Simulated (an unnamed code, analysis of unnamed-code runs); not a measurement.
# Spin states of V_B in BN (F-43m)

Aim: which arrangement of moments on the neighbours of V_B in BN (F-43m) lies lowest at charge 0? Model: a cell of 64 host atoms with 1 B taken out, one relaxed structure.

Method: plane-wave PAW DFT, r2SCAN; single point of a defect supercell from a chosen pattern of moments, total moment held, in the unnamed code.

## Step 1: The starting structure

The cell holds 63 atoms: 31 B and 32 N. Cell: a = 7.219 Å, b = 7.219 Å, c = 7.219 Å, α = 90.0°, β = 90.0°, γ = 90.0°. It derives from BN (space group F-43m). Nearest the centre at fractional (0.500, 0.500, 0.500): N46 at 1.70 Å, N8 at 1.71 Å, N31 at 1.71 Å, N53 at 1.71 Å, B42 at 2.53 Å, B44 at 2.53 Å, B58 at 2.53 Å, B12 at 2.54 Å.

Structure file:

```xyz
63
Lattice="7.2195 0.0000 0.0000 0.0000 0.0000 -7.2195 0.0000 7.2195 0.0000" Properties=species:S:1:pos:R:3 pbc="T T T"
B    -0.0047   -0.0050   -0.0051
B    -0.0074    1.7991   -1.8092
B     1.7994    1.7991   -0.0025
B     1.7993   -0.0076   -1.8092
N     0.8894    2.6967   -0.8993
N     0.8894    0.8892   -2.7069
N     2.6970    0.8892   -0.8993
N     2.6193    2.6191   -2.6292
B    -0.0047    3.6048   -0.0051
B    -0.0021    5.4104   -1.8092
B     1.7994    5.4104   -0.0078
B     1.8083    3.6099   -1.8181
N     0.8975    6.3122   -0.9074
N     0.8988    4.5068   -2.7128
N     2.7029    4.5068   -0.9087
N     2.7029    6.3109   -2.7128
B    -0.0047   -0.0050   -3.6149
B    -0.0021    1.7991   -5.4205
B     1.8083    1.8080   -3.6200
B     1.7993   -0.0023   -5.4205
N     0.8989    2.7027   -4.5169
N     0.8976    0.8973   -6.3223
N     2.7030    0.8986   -4.5169
N     2.7029    2.7027   -6.3210
B    -0.0047    3.6048   -3.6149
B    -0.0074    5.4104   -5.4205
B     1.8083    5.4015   -3.6097
B     1.8082    3.5996   -5.4116
N     0.8894    6.3204   -4.5229
N     0.8894    4.5128   -6.3305
N     2.6193    4.5905   -4.6006
N     2.6970    6.3204   -6.3305
B     3.6050   -0.0050   -0.0052
B     3.6101    1.8080   -1.8181
B     5.4106    1.7991   -0.0078
B     5.4106   -0.0024   -1.8092
N     4.5070    2.7027   -0.9087
N     4.5070    0.8986   -2.7128
N     6.3124    0.8973   -0.9074
N     6.3112    2.7027   -2.7128
B     3.6050    3.6048   -0.0051
B     3.5998    5.4015   -1.8181
B     5.4106    5.4104   -0.0025
B     5.4017    3.5996   -1.8181
N     4.5130    6.3203   -0.8993
N     4.5906    4.5904   -2.6293
N     6.3206    4.5128   -0.8993
N     6.3206    6.3203   -2.7069
B     3.6050   -0.0050   -3.6149
B     3.5999    1.8080   -5.4116
B     5.4018    1.8080   -3.6097
B     5.4107   -0.0076   -5.4205
N     4.5907    2.6191   -4.6006
N     4.5130    0.8892   -6.3305
N     6.3206    0.8892   -4.5229
N     6.3206    2.6967   -6.3305
B     3.6102    5.4015   -5.4116
B     5.4017    5.4015   -3.6200
B     5.4018    3.6099   -5.4116
N     4.5070    6.3109   -4.5169
N     4.5070    4.5068   -6.3210
N     6.3112    4.5068   -4.5169
N     6.3124    6.3122   -6.3223
```

The cell's shortest repeat is 7.2 Å.

## Step 2: The first start

Dangling bonds can carry their moments parallel or opposed, and an SCF tends to stay where it starts, so several patterns are tried without symmetry.

Starting moments of +1, −1 or 0 μB sit on N46, N8, N31 and N53; their sum is held.

Input file signs.q0_M3.r2scan.0/input.yaml:

```yaml
crystal:
  lattice:
    - [7.21946078, 0.0, 0.0]
    - [0.0, 0.0, -7.21946078]
    - [0.0, 7.21946078, 0.0]
  atoms:
    - { symbol: B, position: [-0.00065599374, 0.00071292715, -0.00068726686] }
    - { symbol: B, position: [-0.00101845141, 0.25060417651, 0.2492029247] }
    - { symbol: B, position: [0.24923613361, 0.00035050801, 0.24920399425] }
    - { symbol: B, position: [0.24923602318, 0.25060442587, -0.00105102561] }
    - { symbol: "N", position: [0.12319520238, 0.12456391237, 0.37353775538] }
    - { symbol: "N", position: [0.12319478979, 0.37493803233, 0.1231627148] }
    - { symbol: "N", position: [0.37356996568, 0.12456401277, 0.12316243295] }
    - { symbol: "N", position: [0.36281535955, 0.36418160764, 0.36278515238], spin: 1.0 }
    - { symbol: B, position: [-0.00065625808, 0.00071244685, 0.49931265284] }
    - { symbol: B, position: [-0.00029413354, 0.25060279577, 0.74942053847] }
    - { symbol: B, position: [0.24923641537, 0.0010746156, 0.74942158795] }
    - { symbol: B, position: [0.25047085433, 0.2518355609, 0.50002433761] }
    - { symbol: "N", position: [0.12432280387, 0.12569009548, 0.87433268381] }
    - { symbol: "N", position: [0.1245021336, 0.37576635337, 0.62425630494] }
    - { symbol: "N", position: [0.37439632973, 0.12586978926, 0.62425661452] }
    - { symbol: "N", position: [0.37439689259, 0.37576780131, 0.87415178537] }
    - { symbol: B, position: [-0.00065435268, 0.50071121088, -0.00068844581] }
    - { symbol: B, position: [-0.00029143917, 0.75082018188, 0.24920432775] }
    - { symbol: B, position: [0.25047229343, 0.50142175238, 0.25044062678] }
    - { symbol: B, position: [0.24923605399, 0.75081993663, -0.00032365356] }
    - { symbol: "N", position: [0.12450418033, 0.62565711134, 0.37436670426] }
    - { symbol: "N", position: [0.12432399008, 0.8757339985, 0.12429114578] }
    - { symbol: "N", position: [0.37439830497, 0.6256579506, 0.12447109923] }
    - { symbol: "N", position: [0.3743971488, 0.87555306377, 0.37436477338] }
    - { symbol: B, position: [-0.00065508425, 0.50071181923, 0.49931210124] }
    - { symbol: B, position: [-0.00101867538, 0.75082138101, 0.7494225163] }
    - { symbol: B, position: [0.25046945499, 0.49999868053, 0.74818884409] }
    - { symbol: B, position: [0.25046758015, 0.74958807117, 0.49860194956] }
    - { symbol: "N", position: [0.12319464842, 0.62648796841, 0.87546072119] }
    - { symbol: "N", position: [0.12319441639, 0.87686053226, 0.62508494282] }
    - { symbol: "N", position: [0.36280958808, 0.63724754198, 0.6358466593], spin: 1.0 }
    - { symbol: "N", position: [0.37356924723, 0.87686038116, 0.87546128295] }
    - { symbol: B, position: [0.49934552848, 0.00071347019, -0.00068841751] }
    - { symbol: B, position: [0.50005679817, 0.25183609895, 0.25043918771] }
    - { symbol: B, position: [0.74945328239, 0.00107542631, 0.24920519797] }
    - { symbol: B, position: [0.74945189945, 0.25060385643, -0.0003255401] }
    - { symbol: "N", position: [0.62428895795, 0.1258709057, 0.37436541483] }
    - { symbol: "N", position: [0.62428946453, 0.37576732213, 0.12446877839] }
    - { symbol: "N", position: [0.87436498596, 0.12569104109, 0.12429066492] }
    - { symbol: "N", position: [0.87418611981, 0.37576831434, 0.37436417016] }
    - { symbol: B, position: [0.49934533232, 0.00071249552, 0.4993128309] }
    - { symbol: B, position: [0.49863025266, 0.25183761922, 0.74818636852] }
    - { symbol: B, position: [0.74945257243, 0.0003507207, 0.74942002336] }
    - { symbol: B, position: [0.74821794086, 0.25183785477, 0.49859774407] }
    - { symbol: "N", position: [0.62511693873, 0.12456557213, 0.87545810254] }
    - { symbol: "N", position: [0.63586736976, 0.36419106454, 0.63583478531], spin: 0.0 }
    - { symbol: "N", position: [0.87549206672, 0.12456611305, 0.62508436382] }
    - { symbol: "N", position: [0.87549158085, 0.37493867438, 0.87545784884] }
    - { symbol: B, position: [0.49934411253, 0.5007109504, -0.00068735934] }
    - { symbol: B, position: [0.49863419969, 0.74958900486, 0.25043481657] }
    - { symbol: B, position: [0.74822132845, 0.50000047726, 0.25043470333] }
    - { symbol: B, position: [0.74945428922, 0.75082117432, -0.00105074855] }
    - { symbol: "N", position: [0.63588111021, 0.63724926927, 0.3627765949], spin: -1.0 }
    - { symbol: "N", position: [0.62511639871, 0.87686146635, 0.12316164653] }
    - { symbol: "N", position: [0.87549389155, 0.62648587163, 0.12316072352] }
    - { symbol: "N", position: [0.87549422937, 0.87686091423, 0.37353770722] }
    - { symbol: B, position: [0.50006026641, 0.74958869261, 0.74818878882] }
    - { symbol: B, position: [0.7482186222, 0.50142737889, 0.7481868709] }
    - { symbol: B, position: [0.74822265927, 0.74958981327, 0.50002603667] }
    - { symbol: "N", position: [0.62429042768, 0.62565915506, 0.87415362114] }
    - { symbol: "N", position: [0.62429110988, 0.87555441031, 0.62425691378] }
    - { symbol: "N", position: [0.87418709791, 0.62565887477, 0.62425810844] }
    - { symbol: "N", position: [0.87436584502, 0.87573472551, 0.87433348866] }
  host:
    repeats: [2, 2, 2]
    atoms:
      - { symbol: B, position: [0.0, 0.0, 0.0] }
      - { symbol: B, position: [0.0, 0.5, 0.5] }
      # ... 6 more atoms of the perfect host
  symmetry: { detect: false }
basis:
  ecutwfc: 500
  xc_grid: 2
hamiltonian:
  xc: r2scan
kpoints:
  mp_grid: { grid: [1, 1, 1] }
magnetization:
  spin_polarized: true
  initial_magnetization: 1
  spin_locking: { lock_magnetization: hard }
scf:
  occupations: { method: fermi_dirac, width: 0.01 }
  max_iter: 60
  lower_state_search: "off"
output:
  forces: true
```

Run with:

```bash
> dft run input.yaml --threads 4 --pin off --max-ram 8478MiB --backend cpu --events-out ev --progress --plain --runs-dir out
```

Numbers of over 12 decimals in the logs are rounded to 6 here.

The log of the run:

```text
[... repeated set-up lines and file paths are left out, and long positions are rounded to six places ...]
Warning: This run holds its total moment fixed (magnetization.spin_locking.lock_magnetization: hard) and mixes its density by anderson or broyden (scf.mixing.algorithm, typed or taken by auto). [...]
Engine: dft, aarch64-unknown-linux-gnu
Pseudopotentials: kind: paw
Pseudopotential: B, paw, valence charge 3, recommended cutoff 500 eV (meta_gga), B.paw
Pseudopotential: N, paw, valence charge 5, recommended cutoff 500 eV (meta_gga), N.paw
Functional definition: r2SCAN
  parameter k0 = 0.174
  parameter k1 = 0.065
  parameter a1 = 4.9479
  exchange = r2scan_x(k0 = k0, k1 = k1, a1 = a1)
  correlation = r2scan_c
Crystal: 63 atoms, lattice volume = 376.283 Å³
Basis set: ecut = 500 eV, 9627 PW (Γ), exchange–correlation on 108×108×108 points (8 copies of the dense FFT grid, shifted against one another)
Bands: 190, of which v1, the nominal top of the filled ones, is band 127 counted from 1 (126 counted from 0)
Symmetry: 1 space group operations
k-points: 1
Non-local potential: B, projectors of the file, l = 0: 2, l = 1: 2, l = 2: 1
Non-local potential: N, projectors of the file, l = 0: 2, l = 1: 2, l = 2: 1
PAW form: soft (Blöchl's): semilocal exchange-correlation on the pseudo side does not see the compensation charge
PAW frozen core: B, regenerated for the run's functional (the file was generated under x = pbe(κ = 0.804, μ = 0.219515), c = pbe(β = 0.066725))
PAW frozen core: N, regenerated for the run's functional (the file was generated under x = pbe(κ = 0.804, μ = 0.219515), c = pbe(β = 0.066725))
PAW one-centre angular grid: B, 302 points (default); XC on 160 Gauss nodes
PAW one-centre angular grid: N, 302 points (default); XC on 160 Gauss nodes
Initial density: superposition of atomic densities (chi_scale 0.1, normalization cell, long waves kept (reshape's long-wave potential 0.10 eV rms))
Starting moments: Σ|m| = 3 μB on 3 of 63 sites
Initial wavefunctions: pseudopotential atomic-orbital guess
Functional: x = r2scan, c = r2scan; τ floored in thin density (d = 2e-4 eV/Å³)
SCF iter   1: F=—  HF=-17249.409818 eV  |F-HF|=—  |Δ(HF+E_count)|=         —  Δρ=7.40e-2 (↑7.40e-2 ↓7.39e-2)  dr2=6.42e1  dr2_τ=4.02e0  dr2_m=6.58e-1  M=1.000 μB ∫|m|=2.776 μB  β_m=0.30  ethr=3.10e-3  ⟨swp⟩=6.0  Hψ=1468  notcnv=0  defer=103
preconditioner: auto → Resta (q_TF=auto, 2.554 Å⁻¹)  ε∞=3.5  [insulator: Δε(μ)=0.606 eV  Ē_g=19.239 eV  σ=0.010 eV  W_gap=1.00  n_scr=92 (ndim 8)  ℏωp=30.4 eV  f_vac=0.000  D(μ)=0.00/eV (n_scr^D=0)  ε∞_Penn≈3.5]
spin=Collinear: Resta preconditioning applied to the charge; magnetization (m = ρ↑ − ρ↓) channel mixes plain (no charge-response kernel on spin).
SCF iter   2: F=—  HF=-17242.083925 eV  |F-HF|=—  |Δ(HF+E_count)|=    7.33e0  Δρ=4.80e-2 (↑4.75e-2 ↓4.80e-2)  dr2=2.48e1  dr2_τ=2.46e-1  dr2_m=3.66e-1  M=1.000 μB ∫|m|=2.746 μB  β_m=0.30  ethr=3.10e-3  ⟨swp⟩=3.0  Hψ=701  notcnv=0  defer=118  κ⁻¹=1.0e0(r=1)
SCF iter   3: F=—  HF=-17240.725775 eV  |F-HF|=—  |Δ(HF+E_count)|=    1.36e0  Δρ=2.25e-2 (↑2.25e-2 ↓2.24e-2)  dr2=3.99e0  dr2_τ=1.33e-1  dr2_m=2.08e-1  M=1.000 μB ∫|m|=2.821 μB  β_m=0.30  ethr=3.10e-3  ⟨swp⟩=3.0  Hψ=527  notcnv=0  defer=118  κ⁻¹=5.7e-2(r=2)
SCF iter   4: F=—  HF=-17241.287702 eV  |F-HF|=—  |Δ(HF+E_count)|=   5.62e-1  Δρ=1.45e-2 (↑1.39e-2 ↓1.45e-2)  dr2=1.42e0  dr2_τ=1.78e-2  dr2_m=1.31e-1  M=1.000 μB ∫|m|=2.830 μB  β_m=0.30  ethr=1.58e-3  ⟨swp⟩=2.0  Hψ=447  notcnv=0  defer=118  κ⁻¹=2.4e-2(r=3)
SCF iter   5: F=—  HF=-17241.408842 eV  |F-HF|=—  |Δ(HF+E_count)|=   1.21e-1  Δρ=5.74e-3 (↑5.25e-3 ↓5.74e-3)  dr2=4.62e-2  dr2_τ=3.57e-3  dr2_m=8.30e-2  M=1.000 μB ∫|m|=2.859 μB  β_m=0.30  ethr=5.61e-4  ⟨swp⟩=3.0  Hψ=524  notcnv=0  defer=118  κ⁻¹=2.7e-4(r=4)
[...]
SCF iter  12: F=—  HF=-17241.545129 eV  |F-HF|=—  |Δ(HF+E_count)|=   2.00e-3  Δρ=2.30e-4 (↑2.30e-4 ↓2.27e-4)  dr2=5.14e-4  dr2_τ=6.98e-6  dr2_m=1.05e-5  M=1.000 μB ∫|m|=3.074 μB  β_m=1.20  ethr=7.09e-7  ⟨swp⟩=2.0  Hψ=488  notcnv=0  defer=118  κ⁻¹=7.4e-4(r=4)
SCF iter  13: F=—  HF=-17241.546007 eV  |F-HF|=—  |Δ(HF+E_count)|=   8.78e-4  Δρ=7.31e-5 (↑7.16e-5 ↓7.31e-5)  dr2=5.68e-5  dr2_τ=1.14e-6  dr2_m=1.65e-6  M=1.000 μB ∫|m|=3.075 μB  β_m=1.20  ethr=2.03e-7  ⟨swp⟩=3.0  Hψ=525  notcnv=0  defer=118  κ⁻¹=6.4e-4(r=5)
SCF iter  14: F=—  HF=-17241.546918 eV  |F-HF|=—  |Δ(HF+E_count)|=   9.11e-4  Δρ=4.64e-5 (↑4.64e-5 ↓4.44e-5)  dr2=1.54e-5  dr2_τ=3.37e-7  dr2_m=4.60e-7  M=1.000 μB ∫|m|=3.074 μB  β_m=1.20  ethr=2.24e-8  ⟨swp⟩=2.0  Hψ=567  notcnv=0  defer=118  κ⁻¹=3.4e-4(r=6)
SCF iter  15: F=—  HF=-17241.546927 eV  |F-HF|=—  |Δ(HF+E_count)|=   8.72e-6  Δρ=2.10e-5 (↑1.76e-5 ↓2.10e-5)  dr2=2.13e-6  dr2_τ=5.55e-8  dr2_m=1.34e-7  M=1.000 μB ∫|m|=3.074 μB  β_m=1.20  ethr=6.08e-9  ⟨swp⟩=2.5  Hψ=514  notcnv=0  defer=118  κ⁻¹=1.3e-4(r=7)
SCF iter  16: F=—  HF=-17241.546931 eV  |F-HF|=—  |Δ(HF+E_count)|=   4.15e-6  Δρ=1.24e-5 (↑7.92e-6 ↓1.24e-5)  dr2=8.78e-7  dr2_τ=1.69e-8  dr2_m=6.09e-8  M=1.000 μB ∫|m|=3.074 μB  β_m=1.20  ethr=8.43e-10  ⟨swp⟩=2.5  Hψ=515  notcnv=0  defer=118  κ⁻¹=1.7e-5(r=8)
SCF iter  17: F=—  HF=-17241.546932 eV  |F-HF|=—  |Δ(HF+E_count)|=   9.26e-7  Δρ=5.62e-6 (↑4.11e-6 ↓5.62e-6)  dr2=1.72e-7  dr2_τ=4.30e-9  dr2_m=1.82e-8  M=1.000 μB ∫|m|=3.074 μB  β_m=1.20  ethr=3.47e-10  ⟨swp⟩=2.5  Hψ=507  notcnv=0  defer=118  κ⁻¹=7.2e-6(r=8)
SCF iter  18: F=-17241.546932 eV  HF=-17241.546932 eV  |F-HF|=2.05e-8  |Δ(HF+E_count)|=   2.60e-7  Δρ=2.24e-6 (↑2.14e-6 ↓2.24e-6)  dr2=3.86e-8  dr2_τ=9.35e-10  dr2_m=2.27e-9  M=1.000 μB ∫|m|=3.074 μB  ethr=3.95e-11  ⟨swp⟩=4.5  Hψ=1106  notcnv=0
SCF 1 converged in 18 iterations: F = -17241.546932 eV  dr2 = 3.86e-8
[...]
this state was not tested for a lower state beside it, because the mixer in use, unlike msr1, does not test its closes by its own steps (another_mixer; see scf.mixing.algorithm and scf.lower_state_search)
SCF converged after 18 iterations
Magnetization: 1.0000 μB (127.0000 up, 126.0000 down)
Absolute magnetization: 3.0815 μB (∫|ρ↑−ρ↓|, with the PAW one-centre terms)
Spin contamination: 1.0160 ħ² per cell (⟨S²⟩ above its minimum at these occupations)
Per-site moments (μB) at R_I (Å): [(-0.000244848, 0.644650), (-0.00101745, 0.643803), (-0.0010168, 0.643802), [... 60 left out ...]
Free energy (F): -17241.546932 eV
Harris-Foulkes:  -17241.546932 eV  (|F-HF|=2.05e-8)
Internal energy: -17241.546932 eV  (E = F + TS)
E sigma→0 (E₀):  -17241.546932 eV
Fermi energy:    11.637741 (↑ 11.562725, ↓ 11.733176) eV
--- Per-component energies (eV) ---
  E_band       = 641.352445
  E_kinetic    = 5906.465421
  E_local      = -5792.445059  (includes V_loc(G=0)·N_el)
  E_nonlocal   = 1780.352141
  E_hartree    = 1653.282523
  E_xc         = -2919.560702
  E_vxc        = -4042.537051  (∫ρ·V_xc dr)
  E_paw        = -6624.015287  (= ΣΔE_a)
  E_vpaw       = -738.889331  (= ΣTr[D̂ρ^β])
  E_aug_tail   = 0.000574  (compensation charges beyond the density's cutoff)
  E_vtau       = 221.840525  (kinetic-family band-sum trace: ∫τ·v_τ [+ j·A + Jᵃ·Aᵃ] dr)
  E_ewald      = -11244.108773
  E_core_change = -1.517771  (= ΣΔE_core)
  E_smearing   = -0.000000  (= −TS)
  E_closure    = 0.000000  (closes the sum)
  Σ components = -17241.546932   (vs F -17241.546932, Δ=0.00e0)
--- Forces (eV/Å), atoms counted from 1 ---
  atom   1  B      0.01252435    -0.01242092    -0.01223798
  atom   2  B      0.04654425     0.01374543     0.00249394
  [... 5 atoms left out ...]
  atom   8  N      0.04961704     0.11763395    -0.04926178
  [... 3 atoms left out ...]
  atom  12  B      0.05576337    -0.17302969    -0.05663284
  [... 14 atoms left out ...]
  atom  27  B      0.05582395    -0.05675346    -0.17342842
  [... 3 atoms left out ...]
  atom  31  N      0.05006245    -0.04938589     0.11840481
  [... 2 atoms left out ...]
  atom  34  B     -0.11284165     0.12769434    -0.06857755
  [... 7 atoms left out ...]
  atom  42  B      0.17343025    -0.05692128    -0.05685219
  [... 1 atom left out ...]
  atom  44  B     -0.12832610     0.11294420    -0.06892019
  [... 1 atom left out ...]
  atom  46  N     -0.11945360    -0.04972163    -0.04932195
  [... 6 atoms left out ...]
  atom  53  N      0.35587379    -0.35558314    -0.35540931
  [... 4 atoms left out ...]
  atom  58  B     -0.12840804    -0.06871315     0.11303784
  [... 5 atoms left out ...]
  max |Σ_I F_I| component: 8.97e-3 eV/Å
```

Elapsed: 17 s, on 4 threads of Arm Neoverse V1, shared host; peak memory 0.94 GiB.

In the SCF lines HF is the Harris–Foulkes energy and dr2 the Hartree energy of the density residual, in eV; the loop may stop once dr2 is under the threshold and the program's other checks hold. Hψ counts applications of the Hamiltonian.

The largest force, 0.62 eV/Å, shows that the atoms would still move at this level, mesh and basis.

## Step 3: All starts

The runs differ in the starting moments and the total held.

```csv
functional,start,total (μB),E = F + TS over the lowest (eV),N46,N8,N31,N53,∫|m| (μB)
r2SCAN,0 1 1 -1,1,0.295,0.30,0.30,0.30,-0.40,3.08
r2SCAN,1 0 -1 1,1,0.295,0.30,0.30,-0.40,0.30,3.08
r2SCAN,1 1 1 0,3,0.000,0.37,0.37,0.37,0.37,3.51
r2SCAN,0 1 1 1,3,0.000,0.37,0.37,0.37,0.37,3.51
r2SCAN,0 1 0 0,1,0.296,-0.40,0.30,0.30,0.30,3.08
r2SCAN,1 0 0 0,1,0.296,0.30,-0.40,0.30,0.30,3.08
```

## Step 4: Results

```yaml
lowest_total_moment_r2scan: 3 μB
next_total_moment_r2scan: 1 μB, 0.295 eV higher
```

What this shows: Under r2SCAN the 6 starts end in 2 distinct energies; a total of 3 μB lies lowest, 0.295 eV under 1 μB. In the lowest state the spheres of these neighbours hold 1.48 of the 3 μB, so most of the spin lies outside them or farther off. All runs stand on the structure relaxed at a total moment of 3 μB, which favours that state; relaxing each could change the order of states within some tenths of an eV. What this leaves open: sampling at the zone centre alone can move energies of charged and open-shell states by tenths of an eV or more in cells of this size; the images are only 7.2 Å apart; r2SCAN makes the gap too small and tends to spread out bound carriers; force components of up to 0.36 eV/Å remain in a run at the final settings.

[Logs are printed without paths, hosts, clocks, repeated set-up lines and the standing remarks that a program may print on its own settings, such as how far it seeks lower states.]

[Hosts, paths, dates, database ids (printed as entryN), source tags and the programs' standing remarks are cut or masked in the printed files.]

[For some hosts the program warned that the k-mesh of the response run may be too coarse for force constants and the static dielectric constant; such warnings are not shown here.]
